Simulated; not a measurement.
# 3-layer puckered GeSe (AB) in a perpendicular field, part 2 of 3

Aim: how the 3-layer puckered GeSe (AB) screens a field along its normal, and what the field does to its bands. A positive field points along +c.

Plane-wave DFT, PBE-D3(BJ), built-in PAW.

So far. Step 2 (Relaxing the slab): The lattice constant a goes from 4.260 to 4.333 Å.

## Step 3: Atoms held, field 0, start network

A sawtooth potential applies the field, turning back in the middle of the vacuum. With the dipole correction the typed value is the field outside the slab. The induced dipole is small, so the SCF threshold is tight.

The cell differs from the one that the last finished run ended in (c 58.588 → 31.608 Å).

input.yaml

```yaml
crystal:
  lattice:
    - [4.3330805172, 0.0, 0.0]
    - [0.0, 3.9244644134, 0.0]
    - [0.0, 0.0, 31.607669638]
  atoms:
    - { symbol: Ge, position: [0.0435868862, 0.0, 0.2847410171] }
    - { symbol: Se, position: [0.448260493, 0.5, 0.2857610379] }
    - { symbol: Se, position: [0.9497980652, 0.0, 0.3639108463] }
    - { symbol: Ge, position: [0.5462831879, 0.5, 0.3656535382] }
    - { symbol: Ge, position: [0.0561222172, 0.5, 0.4581171921] }
    - { symbol: Se, position: [0.4559491506, 0.0, 0.4619038642] }
    - { symbol: Se, position: [0.9559491506, 0.5, 0.5380961358] }
    - { symbol: Ge, position: [0.5561222172, 0.0, 0.5418828079] }
    - { symbol: Ge, position: [0.0462831879, 0.0, 0.6343464618] }
    - { symbol: Se, position: [0.4497980652, 0.5, 0.6360891537] }
    - { symbol: Se, position: [0.948260493, 0.0, 0.7142389621] }
    - { symbol: Ge, position: [0.5435868862, 0.5, 0.7152589829] }
kpoints:
  mp_grid: { grid: [10, 12, 1] }
  band_path:
    path:
      - [0, 0, 0]
      - [0.5, 0, 0]
      - [0.5, 0.5, 0]
      - [0, 0, 0]
      - [0, 0.5, 0]
      - [0.5, 0.5, 0]
    npoints: 16
hamiltonian:
  xc: pbe
  dispersion: d3bj
scf:
  occupations: { method: fermi_dirac, width: 0.02585 }
  convergence: { dr2_threshold: 1.0e-10 }
efield:
  axis: 3
  dipole_correction: true
  ramp_position: 0.97
  ramp_width: 0.06
  amplitude: 0
output:
  dos: { projected: true, e_range: [-6, 5] }
  write_potential: true
  write_density: true
  volumetric_format: npy
  elf: true
```

Run with:

```
$ dft run input.yaml --threads 4 --pin off --max-ram 16384MiB --backend cpu --events-out ev --progress --plain --runs-dir out
```

Numbers of over 12 decimals in the logs are rounded to 6 here.

What it wrote:

```text
[...]
Crystal: 12 atoms, lattice volume = 537.489 Å³
Basis set: ecut = 420 eV, 10523 PW (Γ)
Bands: 108, of which v1, the nominal top of the filled ones, is band 90 counted from 1 (89 counted from 0)
Symmetry: 2 space group operations
k-points: 42 of 120 (time reversal used)
[...]
SCF iter   1: F=—  HF=-58590.702484 eV  |F-HF|=—  |Δ(HF+E_count)|=         —  Δρ=1.40e-3  dr2=5.88e-2  ethr=1.77e-3  p=0.000 e·Å  D=2.12e-13 V/Å  ΔV_dip=-0.00 eV  dr2_dipole=9.73e-9  V_vac-E_F(+/−)=4.23/4.23 eV  ⟨swp⟩=6.3  Hψ=16574  notcnv=0  defer=64
efield: sawtooth ramp at fractional position 0.9700 (set: `efield.ramp_position`, or a place that a band, a saddle search or an elastic batch's reference lends), width 0.0600; the density the first Hamiltonian is built on has a dipole p = 0.000 e·Å; the dipole correction subtracts the counter field D = 2.12e-13 V/Å, which shifts the + side's vacuum level by -0.00 eV against the − side's; the planar-averaged density in the ramp window peaks in size at 1.1e-5 e/Å³
[...]
SCF iter   2: F=—  HF=-58590.695339 eV  |F-HF|=—  |Δ(HF+E_count)|=   7.15e-3  Δρ=8.91e-4  dr2=3.56e-2  ethr=3.27e-5  p=-0.000 e·Å  D=-1.89e-5 V/Å  ΔV_dip=0.00 eV  dr2_dipole=7.83e-8  V_vac-E_F(+/−)=4.28/4.28 eV  ⟨swp⟩=2.5  Hψ=6599  notcnv=0  defer=488
[...]
SCF iter  13: F=-58590.692721 eV  HF=-58590.692721 eV  |F-HF|=1.38e-10  |Δ(HF+E_count)|=  1.46e-10  Δρ=4.30e-8  dr2=1.98e-11  ethr=1.00e-12  p=0.000 e·Å  D=1.06e-7 V/Å  ΔV_dip=-0.00 eV  dr2_dipole=1.06e-14  V_vac-E_F(+/−)=4.11/4.11 eV  ⟨swp⟩=8.5  Hψ=15454  notcnv=0
[...]
SCF 1 converged in 13 iterations: F = -58590.692721 eV  dr2 = 1.98e-11
[...]
NSCF: frozen V_eff on 81 k-points
efield: sawtooth ramp at fractional position 0.9700 (kept from the solve that this one continues, or follows in the run), width 0.0600; the density the first Hamiltonian is built on has a dipole p = 0.000 e·Å; the dipole correction subtracts the counter field D = 1.06e-7 V/Å, which shifts the + side's vacuum level by -0.00 eV against the − side's; the planar-averaged density in the ramp window peaks in size at 9.7e-6 e/Å³
WARN: The output density's exchange-correlation potential varies sharply where the density is thin. Do not read a vacuum level from v_tot or v_xc, or from such a field of the output density. On a cell that repeats whose density bears no net charge and no dipole along the vacuum's axis use v_es (v_loc + v_h of the components); under efield.dipole_correction with no amplitude use v_es + v_field, which holds any externa [...]
SCF converged after 13 iterations
Free energy (F): -58590.692721 eV
[...]
Internal energy: -58590.692721 eV  (E = F + TS)
E sigma→0 (E₀):  -58590.692721 eV
Fermi energy:    2.666188 eV
Dipole field:    D = 0.000000 V/Å  (p = 0.000001 e·Å, saw-weighted, corrected)
Work function:   Φ+ = 4.1061 eV   Φ− = 4.1061 eV
Levels:          The Fermi level and band energies are counted from a zero that moves with the ramp; work functions are not
[...]
--- Band table (eV; the first three rows and the last of 42) ---
  k-point 0: bands = [... 86 lower, 0.5883, 1.4934, 1.6671, 1.7314, 3.2137, 4.1551, 4.7681, 4.7820, ... 14 higher]
  k-point 1: bands = [... 86 lower, 0.7071, 1.4986, 1.6743, 1.7326, 3.2164, 4.1746, 4.9718, 5.0056, ... 14 higher]
  k-point 2: bands = [... 86 lower, 0.9076, 1.4751, 1.6383, 1.6672, 3.2483, 4.2003, 4.7230, 4.7919, ... 14 higher]
  k-point 41: bands = [... 86 lower, 0.4999, 0.4999, 0.5526, 0.5526, 5.0503, 5.0503, 5.0613, 5.0613, ... 14 higher]
```

Wall time 2.7 min (4 threads of Intel Xeon Platinum 8259CL at 2.50GHz (Skylake/Cascade Lake), shared host); peak memory 3.7 GiB; 10 min of CPU time.

This step gave:

| Property | Result |
| --- | --- |
| gap on the k-mesh | 1.078 eV |
| dipole along the normal | 5.67e-7 e·Å |
| gap along the path | 1.083 eV |
| smallest direct gap along the path | 1.137 eV |
| ionisation energy, upper face | 4.641 eV |
| electron affinity, upper face | 3.559 eV |
| gap, the smaller of path and mesh | 1.078 eV |

Running mean over a fixed 2.8 Å (it still follows the layers) of the planar mean; the ramp of the sawtooth is left out. Table of electron's electrostatic potential energy less the Fermi level by z:

```
z (Å)  electron's electrostatic potential energy less the Fermi level (eV)
    4                                                                 4.11
    5                                                                 4.10
    6                                                                 4.05
    7                                                                 3.01
    8                                                                -1.07
    9                                                                -3.08
   10                                                                -4.23
   11                                                                -3.77
   12                                                                -2.91
   13                                                                -2.07
   14                                                                -2.81
   15                                                                -3.60
   16                                                                -4.16
   17                                                                -3.20
   18                                                                -2.34
   19                                                                -2.23
   20                                                                -3.15
   21                                                                -4.21
   22                                                                -3.81
   23                                                                -2.72
   24                                                                0.628
   25                                                                 3.76
   26                                                                 4.09
   27                                                                 4.11
   28                                                                 4.11
```

The density of states has structure finer than the step of the table below, so its rows give means over 0.2 eV, whole bins alone (the curve runs from -6 to 2.52 eV). Peaks (eV: height): -4.10: 11.3, -3.74: 12.5, -2.53: 12.8, -1.73: 12.4, -1.45: 11.4, -1.29: 12.4, 2.24: 11.3.

The density of states by energy, zero at the Fermi level of the run, which the smearing sets inside the gap; means over each step:

energy (eV), density of states (states/eV a cell) and a bar:
```
     -5.8        0.0 
     -5.6        0.3 #
     -5.4        3.2 #########
     -5.2        5.1 ##############
     -5.0        5.1 ##############
     -4.8        4.7 #############
     -4.6        6.1 #################
     -4.4        6.3 #################
     -4.2        8.5 #######################
     -4.0        9.9 ###########################
     -3.8        9.2 ##########################
     -3.6        8.5 ########################
     -3.4        7.9 ######################
     -3.2        7.7 #####################
     -3.0        8.9 #########################
     -2.8        8.3 #######################
     -2.6       10.8 ##############################
     -2.4       10.7 ##############################
     -2.2        6.6 ##################
     -2.0        7.1 ####################
     -1.8        8.3 #######################
     -1.6        8.9 #########################
     -1.4        9.8 ###########################
     -1.2        8.5 ########################
     -1.0        6.8 ###################
     -0.8        2.3 ######
     -0.6        0.5 #
     -0.4        0.0 
     -0.2        0.0 
      0.0        0.0 
      0.2        0.0 
      0.4        0.0 
      0.6        1.7 #####
      0.8        5.7 ################
      1.0        5.3 ###############
      1.2        6.9 ###################
      1.4        7.5 #####################
      1.6        6.6 ##################
      1.8        8.0 ######################
      2.0        9.3 ##########################
      2.2       10.3 #############################
      2.4        9.8 ###########################
```

Projected DOS per atom over height of the atomic layer and energy from the Fermi level. Layers: GeSe GeSe GeSe GeSe GeSe GeSe from below.

Ten even steps from '0' (0.00 states/eV) to '9' (0.86 states/eV), each cell a mean:
```
988889
887788
765567
566665
345543
000000
000000
000000
211112
877778
998899
668866
878878
998899
878878
877778
998899
786687
455554
355553
123321
000000
```
Columns: height of the atomic layer (Å) from 9.02 to 22.6 (not evenly spaced); rows upwards: energy from the Fermi level (eV) from -5.96 to 2.5.

The electronic bands at the labelled points (eV, zero at the Fermi level of the run, which the smearing sets inside the gap):

```
  point  band 87  band 88  band 89  band 90  band 91  band 92  band 93  band 94
      Γ    -2.08    -1.17    -1.00    -0.93     0.55     1.49     2.10     2.12
halfway    -1.39    -1.24    -1.06    -1.03     0.85     1.10     1.46     1.70
      X    -0.99    -0.99    -0.82    -0.82     0.82     0.82     1.11     1.11
halfway    -1.86    -1.86    -1.52    -1.52     1.74     1.74     2.49     2.49
      S    -2.17    -2.17    -2.11    -2.11     2.38     2.38     2.40     2.40
halfway    -1.82    -1.28    -1.03    -0.92     0.75     1.14     1.33     1.70
      Γ    -2.08    -1.17    -1.00    -0.93     0.55     1.49     2.10     2.12
halfway    -1.49    -1.33    -1.16    -1.15     0.71     1.20     1.43     1.50
      Y    -1.54    -1.54    -1.46    -1.46     0.79     0.79     0.90     0.90
halfway    -2.05    -2.05    -1.73    -1.73     1.61     1.61     2.23     2.23
      S    -2.17    -2.17    -2.11    -2.11     2.38     2.38     2.40     2.40
```

Valence density in the ca plane at fractional y = 0.000, with atoms of Ge and Se within 0.2 Å of it. It is the smooth field of the valence electrons, not physical close to the nuclei.

Ten steps, logarithmic in the rise over the least value, from '0' (0 e/Å³) to '9' (41 e/Å³), each cell a mean:
```
00000000000000000001245411148973100000000000
00000000000000000000111111125642100000000000
00000000000000000000000000012211000000000001
00000000000000000000000000000100000112211113
00000000000000000000000000000000000136531125
00000000000000000000000000000000001269852114
00000000000000000000000000000000000257742111
00000000000000000000001000000000000123321000
00000000000000000000123210011110000011110000
00000000000000000001268521113321000000000000
00000000000000000001379721136862100000000000
```
Columns run along c (16.0 Å, from fractional 0.03 to 0.54 of the cell), rows up along a (4.3 Å). Atoms in or near the plane, at fractional coordinates: Ge at (0.28, 0.04), Se at (0.36, 0.95), Se at (0.46, 0.46).

Electrostatic potential energy in the ca plane at fractional y = 0.000, with atoms of Ge and Se within 0.2 Å of it. With pseudopotentials it is smooth inside the atoms' cores, unlike the true potential.

Ten even steps from '0' (-23 eV) to '9' (7 eV), each cell a mean:
```
99999999999999999997200037515642799999999999
99999999999999999998743478722323899999999988
99999999999999999999988889863247999998899874
99999999999999999999999999998889999853368740
99999999999999999999999999999999998523315720
99999999999999999999999999999999998336624740
99999999999999999999998999999999998425524773
99999999999999999999876789999999999631137887
99999999999999999998510158887779999876689999
99999999999999999986100016742226899999999999
99999999999999999986000016614532799999999999
```
Columns run along c (16.0 Å, from fractional 0.03 to 0.54 of the cell; values clipped at the 3rd and 97th percentile), rows up along a (4.3 Å). Atoms in or near the plane, at fractional coordinates: Ge at (0.28, 0.04), Se at (0.36, 0.95), Se at (0.46, 0.46).

ELF in the ca plane at fractional y = 0.000, with atoms of Ge and Se within 0.2 Å of it. It is the smooth field of the valence electrons, not physical close to the nuclei.

Ten even steps from '0' (0.00) to '9' (0.85), each cell a mean:
```
00000000000000014899632346883269940000000001
00000000000000002589865545787689720012211012
00000000000000000135665322578887401477763223
00000000000000000000111000256653104899987532
00000000000000000000000000012211027997788641
00000000000000000000000000000000038972279743
00000000000000000000112110000000027974478744
00000000000000000012333221124442014788887434
00000000000000000245543333478997301477874211
00000000000000002687510135789999720134431000
00000000000000014898500136885479940001100000
```
Columns run along c (16.0 Å, from fractional 0.03 to 0.54 of the cell), rows up along a (4.3 Å). Atoms in or near the plane, at fractional coordinates: Ge at (0.28, 0.04), Se at (0.36, 0.95), Se at (0.46, 0.46).

The gap is 1.08 eV, with the valence edge 4.64 eV and the conduction edge 3.56 eV under the upper vacuum level.

## Step 4: Atoms held, field 0.05 V/Å

Changes to input.yaml since step 3:

```diff
@@ -40,5 +40,4 @@
   ramp_width: 0.06
-  amplitude: 0
+  amplitude: 0.05
 output:
-  dos: { projected: true, e_range: [-6, 5] }
   write_potential: true
@@ -46,2 +45 @@
   volumetric_format: npy
-  elf: true
```

What it wrote:

```text
[...]
Crystal: 12 atoms, lattice volume = 537.489 Å³
Basis set: ecut = 420 eV, 10523 PW (Γ)
Bands: 108, of which v1, the nominal top of the filled ones, is band 90 counted from 1 (89 counted from 0)
Symmetry: 2 space group operations
k-points: 42 of 120 (time reversal used)
[...]
k-point 0: bands = [... 86 lower, 0.5897, 1.4916, 1.6659, 1.7341, 3.2130, 4.1548, 4.7626, 4.7857, ... 14 higher]
  k-point 1: bands = [... 86 lower, 0.7088, 1.4967, 1.6735, 1.7351, 3.2157, 4.1744, 4.9689, 5.0070, ... 14 higher]
  k-point 2: bands = [... 86 lower, 0.9095, 1.4728, 1.6380, 1.6696, 3.2476, 4.2000, 4.7212, 4.7922, ... 14 higher]
  k-point 41: bands = [... 86 lower, 0.4982, 0.5014, 0.5525, 0.5578, 5.0437, 5.0532, 5.0543, 5.0691, ... 14 higher]
[key lines of the parts left out:]
SCF converged after 16 iterations
Free energy (F): -58590.694518 eV
Fermi energy:    2.668991 eV
Dipole field:    D = 0.024199 V/Å  (p = 0.071879 e·Å, saw-weighted, corrected)
```

The job ended after 2.7 min (4 threads; peak memory 3.1 GiB).

The dipole is 0.0719 e·Å, and the gap 1.069 eV.

## Step 5: Atoms held, field -0.05 V/Å

Changes to input.yaml since step 4:

```diff
@@ -40,3 +40,3 @@
   ramp_width: 0.06
-  amplitude: 0.05
+  amplitude: -0.05
 output:
```

What it wrote:

```text
[...]
Crystal: 12 atoms, lattice volume = 537.489 Å³
Basis set: ecut = 420 eV, 10523 PW (Γ)
Bands: 108, of which v1, the nominal top of the filled ones, is band 90 counted from 1 (89 counted from 0)
Symmetry: 2 space group operations
k-points: 42 of 120 (time reversal used)
[...]
k-point 0: bands = [... 86 lower, 0.5897, 1.4916, 1.6659, 1.7341, 3.2130, 4.1548, 4.7626, 4.7857, ... 14 higher]
  k-point 1: bands = [... 86 lower, 0.7088, 1.4967, 1.6735, 1.7351, 3.2157, 4.1744, 4.9689, 5.0070, ... 14 higher]
  k-point 2: bands = [... 86 lower, 0.9095, 1.4728, 1.6380, 1.6696, 3.2476, 4.2000, 4.7212, 4.7922, ... 14 higher]
  k-point 41: bands = [... 86 lower, 0.4982, 0.5014, 0.5525, 0.5578, 5.0437, 5.0532, 5.0543, 5.0691, ... 14 higher]
[key lines of the parts left out:]
SCF converged after 16 iterations
Free energy (F): -58590.694518 eV
Fermi energy:    2.668990 eV
Dipole field:    D = -0.024199 V/Å  (p = -0.071879 e·Å, saw-weighted, corrected)
```

Elapsed: 2.7 min, on 4 threads; peak memory 3.1 GiB.

The dipole is -0.0719 e·Å, and the gap 1.069 eV.

## Step 6: Atoms held, field 0.1 V/Å

Changes to input.yaml since step 5:

```diff
@@ -38,5 +38,5 @@
   dipole_correction: true
-  ramp_position: 0.97
-  ramp_width: 0.06
-  amplitude: -0.05
+  ramp_position: 0.9652
+  ramp_width: 0.0696
+  amplitude: 0.1
 output:
```

What it wrote:

```text
[...]
Crystal: 12 atoms, lattice volume = 537.489 Å³
Basis set: ecut = 420 eV, 10523 PW (Γ)
Bands: 108, of which v1, the nominal top of the filled ones, is band 90 counted from 1 (89 counted from 0)
Symmetry: 2 space group operations
k-points: 42 of 120 (time reversal used)
[...]
k-point 0: bands = [... 86 lower, 0.5939, 1.4863, 1.6628, 1.7417, 3.2109, 4.1539, 4.7517, 4.7911, ... 14 higher]
  k-point 1: bands = [... 86 lower, 0.7137, 1.4911, 1.6713, 1.7421, 3.2137, 4.1735, 4.9613, 5.0101, ... 14 higher]
  k-point 2: bands = [... 86 lower, 0.9149, 1.4663, 1.6374, 1.6764, 3.2457, 4.1992, 4.7162, 4.7930, ... 14 higher]
  k-point 41: bands = [... 86 lower, 0.4968, 0.5023, 0.5577, 0.5670, 5.0321, 5.0500, 5.0545, 5.0750, ... 14 higher]
[key lines of the parts left out:]
SCF converged after 16 iterations
Free energy (F): -58590.699909 eV
Fermi energy:    2.675341 eV
Dipole field:    D = 0.048395 V/Å  (p = 0.143752 e·Å, saw-weighted, corrected)
```

Run time: 3 min. Hardware: 4 threads; peak memory 3 GiB.

The dipole is 0.144 e·Å, and the gap 1.049 eV.

## Step 7: Single point, field -0.1 V/Å

Changes to input.yaml since step 6:

```diff
@@ -40,3 +40,3 @@
   ramp_width: 0.0696
-  amplitude: 0.1
+  amplitude: -0.1
 output:
```

What it wrote:

```text
[...]
Crystal: 12 atoms, lattice volume = 537.489 Å³
Basis set: ecut = 420 eV, 10523 PW (Γ)
Bands: 108, of which v1, the nominal top of the filled ones, is band 90 counted from 1 (89 counted from 0)
Symmetry: 2 space group operations
k-points: 42 of 120 (time reversal used)
[...]
k-point 0: bands = [... 86 lower, 0.5939, 1.4863, 1.6628, 1.7417, 3.2109, 4.1539, 4.7517, 4.7911, ... 14 higher]
  k-point 1: bands = [... 86 lower, 0.7137, 1.4911, 1.6713, 1.7421, 3.2137, 4.1735, 4.9613, 5.0101, ... 14 higher]
  k-point 2: bands = [... 86 lower, 0.9149, 1.4663, 1.6374, 1.6764, 3.2457, 4.1992, 4.7162, 4.7930, ... 14 higher]
  k-point 41: bands = [... 86 lower, 0.4968, 0.5023, 0.5577, 0.5670, 5.0321, 5.0500, 5.0545, 5.0750, ... 14 higher]
[key lines of the parts left out:]
SCF converged after 17 iterations
Free energy (F): -58590.699909 eV
Fermi energy:    2.675338 eV
Dipole field:    D = -0.048396 V/Å  (p = -0.143754 e·Å, saw-weighted, corrected)
```

Wall time 3.1 min (4 threads); peak memory 3 GiB; 12 min of CPU time.

The dipole is -0.144 e·Å, and the gap 1.049 eV.

(Continued in part 3 of 3.)

[Logs are printed without paths, hosts, clocks, repeated set-up lines and the standing remarks that a program may print on its own settings, such as how far it seeks lower states.]

[Hosts, paths, dates, database ids (printed as entryN), source tags and the programs' standing remarks are cut or masked in the printed files.]

[Maps of the electrostatic potential energy from the program leave out the sawtooth potential of an applied field or a dipole correction, so their vacuum need not be flat; planar profiles and work functions include it.]
